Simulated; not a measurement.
# AsP (honeycomb bilayer): band gap by G0W0 on PBE, part 2 of 2

Wanted: the gap of AsP (honeycomb bilayer) with a many-body correction, and the time that it takes.

PBE, then G0W0 on it, plane waves, PAW. Known limits of the many-body steps: finite bands, screening cutoff and k mesh; no spin-orbit coupling in G0W0.

So far. Step 3 (Bands along the symmetry lines): Over mesh and path the gap is 0.546 eV, from k = (0.067, 0.067, 0.000) to k = (0.350, 0.000, 0.000). The least direct gap found is 1.459 eV, at k = (0.250, 0.000, 0.000). The program's warnings for this run: xc potential rough in thin density.

In doubt: masses and optical values from hybrid runs of this build are listed as unsure (in some of the runs), which bears on the screening that GW takes from such a start.

### 4. One-shot GW

G0W0 replaces the xc potential by a self-energy built once from the orbitals of the start. Levels are corrected in the window of bands that the input names, at points of the mesh.

This step: G0W0 on PBE, plane waves, PAW; PAW set soft_1.

File input.yaml:

```yaml
crystal:
  lattice:
    - [3.4395743765, 0.0, 0.0]
    - [-1.7197871883, 2.9787587883, 0.0]
    - [0.0, 0.0, 34.2]
  atoms:
    - { symbol: P, position: [0.3333333333, 0.6666666667, 0.4578477812] }
    - { symbol: As, position: [0.6666666667, 0.3333333333, 0.4192466198] }
    - { symbol: P, position: [0.0, 0.0, 0.5807533802] }
    - { symbol: As, position: [0.6666666667, 0.3333333333, 0.5422745579] }
  periodic: [true, true, false]
kpoints:
  mp_grid: { grid: [6, 6, 1] }
hamiltonian:
  xc: pbe
  pseudopotentials: { kind: paw, paw: { folder: soft_1 } }
scf:
  occupations: { method: fixed }
  convergence: { dr2_threshold: 1.0e-10 }
gw:
  n_empty_bands: 516
  ecut_chi: 75.0
  qp_bands: [v2, c2]
  qp_kpoints: band_edges
  screening: { model: contour_deformation }
```

Run with:

```sh
$ dft run input.yaml --threads 4 --pin off --max-ram 17510MiB --backend cpu --events-out ev --progress --plain --runs-dir out
```

Numbers of over 12 decimals in the logs are rounded to 6 here.

What it wrote:

```text
[...]
Crystal: 4 atoms, lattice volume = 350.402 Å³
Basis set: ecut = 420 eV, 6823 PW (Γ)
Bands: 24, of which v1, the nominal top of the filled ones, is band 20 counted from 1 (19 counted from 0)
Symmetry: 6 space group operations
[...]
k-points: 7 of 36 (time reversal used)
[...]
SCF iter   1: F=—  HF=-11223.512218 eV  |F-HF|=—  |Δ(HF+E_count)|=         —  Δρ=1.65e-2  dr2=1.31e0  ethr=3.10e-3  ⟨swp⟩=7.1  Hψ=843  notcnv=0  defer=14
[...]
SCF iter  15: F=-11223.317946 eV  HF=-11223.317946 eV  |F-HF|=5.82e-11  |Δ(HF+E_count)|=  4.55e-11  Δρ=2.77e-8  dr2=2.42e-11  ethr=1.00e-12  ⟨swp⟩=1.4  Hψ=381  notcnv=0
SCF 1 converged in 15 iterations: F = -11223.317946 eV  dr2 = 2.42e-11
[...]
G₀W₀ screening: q 1/7
[... further progress lines ...]
SCF converged after 15 iterations
Free energy (F): -11223.317946 eV
[...]
Internal energy: -11223.317946 eV  (E = F + TS)
E sigma→0 (E₀):  -11223.317946 eV
Fermi energy:    -4.984725 eV
[...]
--- Band table (eV; the first three rows and the last of 7) ---
  k-point 0: bands = [... 16 lower, -6.0249, -5.5680, -5.5680, -5.0046, -3.1605, -2.4619, -2.2662, -2.2662]
  k-point 1: bands = [... 16 lower, -6.7503, -6.7283, -6.2839, -4.9847, -3.3658, -2.8277, -1.5627, -1.1321]
  k-point 2: bands = [... 16 lower, -7.6910, -7.2196, -6.7190, -6.0380, -4.3306, -3.3405, -1.9451, -1.2738]
  k-point 6: bands = [... 16 lower, -8.2839, -7.9943, -7.4239, -7.2122, -4.0475, -3.4210, -1.3439, -0.8655]
--- G₀W₀: contour deformation, 7 samples at zero and on the imaginary axis and 2 off it, 36 q-points, 516 empty bands' worth ---
  eigenvalues of the whole cell's RPA ε∞ on this k-mesh (on a slab, of 1 + 4πα/V) = 1.2194, 4.7364, 4.7364; static W/v taken at q = 0 is 0.402114
  bands read: the sum over 536 bands ends inside a degenerate multiplet in 1 slot, whose members it reads at an even weight; the widest, k=0: bands 536 to 537 (counted from 1) at 1/2 each
  gw.qp_kpoints: band_edges: 6 of 7 stored k-points solved, in 1 pass; an edge of the gap read off the rows below is read off those points alone
    valence top: of the k-points left out ik 5 came nearest to being solved in a further pass, in band 20 (counted from 1, as in the quasiparticle table): it holds the edge there only if its correction is more favourable than any solved in that band by at least 1.520 eV; those differ by 0.038 eV
    conduction bottom: of the k-points left out ik 5 came nearest to being solved in a further pass, in band 21 (counted from 1, as in the quasiparticle table): it holds the edge there only if its correction is more favourable than any solved in that band by at least 0.996 eV; those differ by 0.301 eV
    ik  band        ε_KS         Σx   Σc(E_QP)       V_xc       Z   E_QP_lin       E_QP  E_QP is
     0    19     -5.5680   -16.5189     1.1287   -15.0361  0.7397    -5.9249    -5.9221  root
     0    20     -5.0046   -14.1939     0.8945   -12.8676  0.7357    -5.4406    -5.4363  root
     0    21     -3.1605   -10.1395    -3.9250   -14.6554  0.7456    -2.5650    -2.5695  root
     0    22     -2.4619   -10.0645    -4.0778   -14.7288  0.7427    -1.8664    -1.8754  root
     1    19     -6.2839   -16.3776     1.3514   -14.6399  0.7374    -6.6768    -6.6702  root
     1    20     -4.9847   -14.9385     0.9798   -13.5401  0.7334    -5.4073    -5.4034  root
     1    21     -3.3658    -9.0593    -3.7151   -13.2324  0.7424    -2.9009    -2.9078  root
     1    22     -2.8277    -8.9709    -3.7519   -13.1764  0.7357    -2.3725    -2.3742  root
     2    19     -6.7190   -15.3369     1.6094   -13.2601  0.7134    -7.1917    -7.1863  root
     2    20     -6.0380   -15.2658     1.3681   -13.4675  0.7178    -6.4724    -6.4682  root
     2    21     -4.3306    -8.5594    -3.3393   -12.2458  0.7519    -3.9811    -3.9836  root
     2    22     -3.3405    -8.5599    -3.6030   -12.5332  0.7453    -2.9653    -2.9704  root
     3    19     -7.5758   -16.5644     1.9160   -14.2037  0.7171    -8.0240    -8.0205  root
     3    20     -6.8787   -15.2222     1.6889   -13.0766  0.7074    -7.3411    -7.3354  root
     3    21     -4.0324    -8.4971    -3.5432   -12.3960  0.7497    -3.6732    -3.6767  root
     3    22     -3.6324    -8.1138    -3.6031   -12.0772  0.7517    -3.2689    -3.2720  root
     4    19     -6.4455   -15.0479     1.6235   -12.9219  0.7136    -6.9519    -6.9479  root
     4    20     -5.4716   -15.5039     1.2012   -13.8841  0.7263    -5.8939    -5.8902  root
     4    21     -2.8513    -8.8314    -3.6441   -12.8749  0.7318    -2.4514    -2.4520  root
     4    22     -2.4686    -8.4818    -3.8630   -12.7674  0.7283    -2.0417    -2.0460  root
     6    19     -7.4239   -15.8194     2.2137   -13.1316  0.6875    -7.9039    -7.8979  root
     6    20     -7.2122   -16.1220     1.8431   -13.8243  0.7115    -7.6713    -7.6668  root
     6    21     -4.0475    -7.5516    -3.3793   -11.2211  0.7457    -3.7552    -3.7572  root
     6    22     -3.4210    -7.7292    -3.4907   -11.5488  0.7446    -3.0898    -3.0922  root
```

Elapsed: 6.6 min, on 4 threads of Arm Neoverse V1, shared host; peak memory 5.6 GiB; 26 min of CPU time.

Numbers from this step:

| Quantity | Value |
| --- | --- |
| bands summed | 536 |
| plane waves in the screening matrix | 559 |
| q-points in the mesh | 36 |
| G0W0 gap over the corrected points | 1.420 eV |
| k of the valence top | 0, 0.1667, 0 |
| k of the conduction bottom | 0, 0.3333, 0 |
| starting gap on the mesh | 0.6541 eV |
| Z at the valence top | 0.7334 |
| Z at the conduction bottom | 0.7519 |
| least direct G0W0 gap over the corrected points | 2.485 eV |

Over 6 of 7 irreducible mesh points the G0W0 gap is 1.420 eV, from k = (0.000, 0.167, 0.000) to k = (0.000, 0.333, 0.000). The PBE gap of this run on the mesh is 0.654 eV. The two states that bound the G0W0 gap lie that far apart at the start, so the correction of the gap is 1.420 − 0.654 = +0.766 eV.

Labels follow the order of the start: v1 is the top filled band, c1 the lowest empty one; levels that stay degenerate share a row, the window can cut a multiplet, doubted levels are not marked in this list, bands outside the window were not corrected, and the list may be a part of the corrected levels. Levels before and after the correction, in eV, zero at the valence-band top of each column:

|  | conduction bottom | valence top |
| --- | --- | --- |
| Kohn-Sham | 0.65 | 0.00 |
| G0W0 | 1.42 | 0.00 |

|  | level | occupation | energy (eV) |
| --- | --- | --- | --- |
| Kohn-Sham | (0 0.167 0) v2 | 2 | -1.299 |
| Kohn-Sham | (0 0.167 0) v1 | 2 | 0.000 |
| Kohn-Sham | (0 0.167 0) c1 | 0 | 1.619 |
| Kohn-Sham | (0 0.167 0) c2 | 0 | 2.157 |
| Kohn-Sham | (0 0.333 0) v2 | 2 | -1.734 |
| Kohn-Sham | (0 0.333 0) v1 | 2 | -1.053 |
| Kohn-Sham | (0 0.333 0) c1 | 0 | 0.654 |
| Kohn-Sham | (0 0.333 0) c2 | 0 | 1.644 |
| G0W0 | (0 0.167 0) v2 | 2 | -1.267 |
| G0W0 | (0 0.167 0) v1 | 2 | 0.000 |
| G0W0 | (0 0.167 0) c1 | 0 | 2.496 |
| G0W0 | (0 0.167 0) c2 | 0 | 3.029 |
| G0W0 | (0 0.333 0) v2 | 2 | -1.783 |
| G0W0 | (0 0.333 0) v1 | 2 | -1.065 |
| G0W0 | (0 0.333 0) c1 | 0 | 1.420 |
| G0W0 | (0 0.333 0) c2 | 0 | 2.433 |

The parts of the quasiparticle energy for the two states that bound the G0W0 gap, in eV on the run's own scale (QP = start + Σx + Σc − Vxc, with Σc at the quasiparticle energy):

| edge | k | band | start | Σx | Σc | Vxc | Z | QP |
| --- | --- | --- | --- | --- | --- | --- | --- | --- |
| valence top | (0.000, 0.167, 0.000) | 20 | −4.985 | −14.938 | 0.980 | −13.540 | 0.733 | −5.403 |
| conduction bottom | (0.000, 0.333, 0.000) | 21 | −4.331 | −8.559 | −3.339 | −12.246 | 0.752 | −3.984 |

### 5. Spin-orbit coupling in PBE

This run has two-component orbitals with spin-orbit coupling.

This step: DFT, PBE with spin-orbit coupling, plane waves, PAW; PAW set soft_1.

File input.yaml:

```yaml
crystal:
  lattice:
    - [3.4395743765, 0.0, 0.0]
    - [-1.7197871883, 2.9787587883, 0.0]
    - [0.0, 0.0, 34.2]
  atoms:
    - { symbol: P, position: [0.3333333333, 0.6666666667, 0.4578477812] }
    - { symbol: As, position: [0.6666666667, 0.3333333333, 0.4192466198] }
    - { symbol: P, position: [0.0, 0.0, 0.5807533802] }
    - { symbol: As, position: [0.6666666667, 0.3333333333, 0.5422745579] }
  periodic: [true, true, false]
kpoints:
  mp_grid: { grid: [6, 6, 1] }
  band_path:
    path:
      - [0.0, 0.0, 0.0]
      - [0.5, 0.0, 0.0]
      - [0.3333333333, 0.3333333333, 0.0]
      - [0.0666666667, 0.0666666667, 0.0]
      - [0.35, 0.0, 0.0]
      - [0.25, 0.0, 0.0]
    npoints: 1
hamiltonian:
  xc: pbe
  pseudopotentials: { kind: paw_fr, paw: { folder: soft_1 } }
scf:
  occupations: { method: fermi_dirac, width: 0.02 }
  n_extra_bands: 10
magnetization:
  noncollinear: true
  spin_orbit: true
output:
  eigenvalues: true
  forces: true
  stress: true
```

What it wrote:

```text
[...]
non-collinear run that drives no moment, with spin-orbit: no starting moment large enough to seed its density (crystal.atoms[].spin), no starting occupations that ask for one, no magnetisation constraint and no magnetic field, so the semilocal B_xc is pinned to zero
Crystal: 4 atoms, lattice volume = 350.402 Å³
Basis set: ecut = 420 eV, 6823 PW (Γ), exchange–correlation on 48×48×480 points (8 copies of the dense FFT grid, shifted against one another)
Bands: 50, of which v1, the nominal top of the filled ones, is band 40 counted from 1 (39 counted from 0)
Symmetry: 6 space group operations + 6 with time reversal
[...]
k-points: 7 of 36 (time reversal used)
Projection manifold: j_resolved (fully-relativistic pseudo-atomic orbitals)
[...]
SCF iter   1: F=—  HF=-11223.772329 eV  |F-HF|=—  |Δ(HF+E_count)|=         —  Δρ=1.66e-2  dr2=1.35e0  dr2_m=0.00e0 (ungated)  ethr=3.10e-3  |M|=0.00e0 ∫|m|=0.00e0 μB  |m|>n=0.0e0 m-floor=0.0e0 τ_xc=0.0e0  β_m=0.30  ⟨swp⟩=12.6  Hψ=2233  notcnv=0
[...]
spin=Noncollinear: Resta preconditioning applied to the charge; magnetization (m_x, m_y, m_z) channels mix plain (no charge-response kernel on spin).
SCF iter   2: F=—  HF=-11223.665057 eV  |F-HF|=—  |Δ(HF+E_count)|=   1.07e-1  Δρ=1.14e-2  dr2=7.01e-1  dr2_m=0.00e0 (ungated)  ethr=3.10e-3  |M|=0.00e0 ∫|m|=0.00e0 μB  |m|>n=0.0e0 m-floor=0.0e0 τ_xc=0.0e0  β_m=0.33  ⟨swp⟩=3.3  Hψ=501  notcnv=0  defer=36
[...]
SCF iter  10: F=-11223.577181 eV  HF=-11223.577181 eV  |F-HF|=1.11e-7  |Δ(HF+E_count)|=   3.87e-7  Δρ=2.81e-6  dr2=5.58e-8  dr2_m=0.00e0 (ungated)  ethr=2.50e-10  |M|=0.00e0 ∫|m|=0.00e0 μB  |m|>n=0.0e0 m-floor=0.0e0 τ_xc=0.0e0  ⟨swp⟩=21.1  Hψ=2312  notcnv=0
SCF 1 converged in 10 iterations: F = -11223.577181 eV  dr2 = 5.58e-8
[...]
SCF converged after 10 iterations
Magnetization: |M| = 0.0000 μB,  M = (+0.0000, +0.0000, +0.0000) μB
Absolute magnetization: 0.0000 μB (∫|m|)
  site 0: m = (+0.0000, +0.0000, +0.0000) μB, |m| = 0.0000 μB  (R = 0.98 Å)
  site 1: m = (+0.0000, +0.0000, +0.0000) μB, |m| = 0.0000 μB  (R = 0.98 Å)
  site 2: m = (+0.0000, +0.0000, +0.0000) μB, |m| = 0.0000 μB  (R = 0.98 Å)
  site 3: m = (+0.0000, +0.0000, +0.0000) μB, |m| = 0.0000 μB  (R = 0.98 Å)
Free energy (F): -11223.577181 eV
[...]
Internal energy: -11223.577181 eV  (E = F + TS)
E sigma→0 (E₀):  -11223.577181 eV
Entropy (-TS):   -0.000000 eV (-0.000 meV/atom)
Fermi energy:    -4.656333 eV
[...]
--- Forces (eV/Å), atoms counted from 1 ---
  atom   1  P     -0.00000000     0.00000000    -0.09953947
  atom   2  As    -0.00000000    -0.00000000    -0.06612927
  atom   3  P      0.00000000    -0.00000000     0.05749469
  atom   4  As     0.00000000     0.00000000     0.10818845
  max |Σ_I F_I| component: 1.44e-5 eV/Å
--- 2D stress c σ (N/m, compression-positive) ---
        2.081464       0.000000       0.000000
        0.000000       2.081464       0.000000
        0.000000       0.000000       0.000000
  P = ½ c Tr σ = 2.0815 N/m
--- Band table (eV; the first three rows and the last of 7) ---
  k-point 0: bands = [... 36 lower, -5.4994, -5.4994, -4.9965, -4.9965, -3.1631, -3.1631, -2.4716 (-2.4716°), -2.4716 (-2.4716°), ... 6 higher]
  k-point 1: bands = [... 36 lower, -6.2868, -6.2846, -5.0021, -4.9655, -3.3797, -3.3526, -2.8448, -2.8159, ... 6 higher]
  k-point 2: bands = [... 36 lower, -6.7348, -6.6968, -6.0631, -6.0108, -4.3484, -4.3111, -3.3609, -3.3224, ... 6 higher]
  k-point 6: bands = [... 36 lower, -7.4578, -7.3954, -7.2114, -7.2089, -4.0743, -4.0190, -3.4533, -3.3903, ... 6 higher]
  ° read free of the cell's end (the report's vacuum.weakly_bound_levels)
```

Elapsed: 18 s, on 4 threads; peak memory 1.6 GiB; 70 s of CPU time.

Numbers from this step:

```
gap                             : 0.5173 eV
valence top at                  : k = (0.067, 0.067, 0.000)
conduction bottom at            : k = (0.350, 0.000, 0.000)
least direct gap                : 1.420 eV
cell height                     : 34.2 Å
thickness between outer atoms   : 5.524 Å
ionisation potential (top face) : 5.360 eV
electron affinity (top face)    : 4.842 eV
```

Over mesh and listed points the gap is 0.517 eV, from k = (0.067, 0.067, 0.000) to k = (0.350, 0.000, 0.000). The least direct gap found is 1.420 eV, at k = (0.250, 0.000, 0.000). PBE+SOC against PBE: 0.517 − 0.546 = −0.029 eV, with the same mesh, set of files (read in its fully relativistic form for the spin-orbit run) and cutoff, and both edges at the same k points. The spin-orbit run sees mesh and listed points alone, so its gap is an upper bound: the coupling can move an edge off these points, the more so as this crystal has no centre of inversion, and the change over the zone, its sign included where it is small, is not known.

### 6. The runs together

Each gap is the least one over the points named; times are wall times on shared hosts, not benchmarks. A G0W0 time includes the run's own self-consistent start. Runs with listed points see these and the mesh alone, so an edge that moves elsewhere is missed. Rows marked * are further runs, not shown as steps, whose inputs differ from the G0W0 step on the same start in the columns given; solver thresholds can differ too.

| level | mesh | files, cutoff | bands summed, screening | points | gap (eV) | valence top | conduction bottom | least direct gap (eV) | time |
| --- | --- | --- | --- | --- | --- | --- | --- | --- | --- |
| PBE | 6×6×1 | soft_1 PAW, 420 eV | - | mesh and path | 0.546 | (0.067, 0.067, 0.000) | (0.350, 0.000, 0.000) | 1.459 | 4.8 s |
| PBE+SOC | 6×6×1 | soft_1 PAW, 420 eV | - | mesh and listed points | 0.517 | (0.067, 0.067, 0.000) | (0.350, 0.000, 0.000) | 1.420 | 18 s |
| G0W0@PBE* | 6×6×1 | soft_1 PAW, 420 eV | 228, 41 eV | 6 of 7 irreducible mesh points | 1.308 | (0.000, 0.167, 0.000) | (0.000, 0.333, 0.000) | 2.397 | 70 s |
| G0W0@PBE | 6×6×1 | soft_1 PAW, 420 eV | 536, 75 eV | 6 of 7 irreducible mesh points | 1.420 | (0.000, 0.167, 0.000) | (0.000, 0.333, 0.000) | 2.485 | 6.6 min |

### 7. Summary of results

```json
{
 "PBE gap over mesh and path": "0.546 eV, from k = (0.067, 0.067, 0.000) to k = (0.350, 0.000, 0.000)",
 "G0W0@PBE gap over 6 of 7 irreducible mesh points": "1.420 eV, from k = (0.000, 0.167, 0.000) to k = (0.000, 0.333, 0.000)",
 "PBE+SOC gap over mesh and listed points": "0.517 eV",
 "GW settings": "6×6×1 mesh, 516 empty bands, screening to 75 eV, PAW set soft_1 files",
 "known limits": "finite bands, screening cutoff and k mesh; no spin-orbit coupling in G0W0"
}
```

**Reading.** Over 6 of 7 irreducible mesh points the G0W0 gap is 1.420 eV, from k = (0.000, 0.167, 0.000) to k = (0.000, 0.333, 0.000). The PBE gap of this run on the mesh is 0.654 eV. The two states that bound the G0W0 gap lie that far apart at the start, so the correction of the gap is 1.420 − 0.654 = +0.766 eV. The valence state moves by −5.403 − (−4.985) = −0.418 eV and the conduction state by −3.984 − (−4.331) = +0.347 eV, on the run's own scale; with 228 bands the edge states move by −0.107 and +0.547 eV, so the split between the edges depends on the bands and cutoff. Over mesh and path, PBE puts the valence top at k = (0.067, 0.067, 0.000) and conduction bottom at k = (0.350, 0.000, 0.000), where no G0W0 correction was computed. The G0W0 gap over the whole zone is therefore not known from this run; at its settings it can only be equal to or under the 1.420 eV found, and no correction is carried over from another point. For the start itself the gap is 0.546 eV over mesh and path and 0.654 eV on the mesh of the G0W0 run. From 228 bands and 41 eV to 536 bands and 75 eV the gap moves by 1.420 − 1.308 = +0.112 eV; bands and screening cutoff rise together, so their parts are not told apart. Two runs can't test a law of convergence, so the limit is not known. G0W0 on other starts in this series, not shown as steps and not all at these settings: 1.654 eV on HSE06 (6×6×1, soft_1 PAW, 260 bands, 45 eV). PBE+SOC against PBE: 0.517 − 0.546 = −0.029 eV, with the same mesh, set of files (read in its fully relativistic form for the spin-orbit run) and cutoff, and both edges at the same k points. The spin-orbit run sees mesh and listed points alone, so its gap is an upper bound: the coupling can move an edge off these points, the more so as this crystal has no centre of inversion, and the change over the zone, its sign included where it is small, is not known. What spin-orbit coupling does to the G0W0 levels was not computed, so no sum with the G0W0 gap is formed. The G0W0 runs are scalar-relativistic. No pair of G0W0 runs that differ in the mesh alone is shown (6×6×1 is a supercell whose nearest images lie 21 Å apart), so the error from the mesh is not known here. G0W0 is shown with one set of atomic data (soft_1 PAW), so the error from the files is not known here.

[Paths, hosts, dates, memory and timing lines, banners, echoed tables and standing remarks are left out of the program output.]

[Logs are printed without paths, hosts, clocks, repeated set-up lines and the standing remarks that a program may print on its own settings, such as how far it seeks lower states.]

[Runs of the session that timed out or met a known fault of the program may be left out.]

[Cells called generated may have been cut or substituted from an entry of the Crystallography Open Database or the Materials Project.]

[Hosts, paths, dates, database ids (printed as entryN), source tags and the programs' standing remarks are cut or masked in the printed files.]
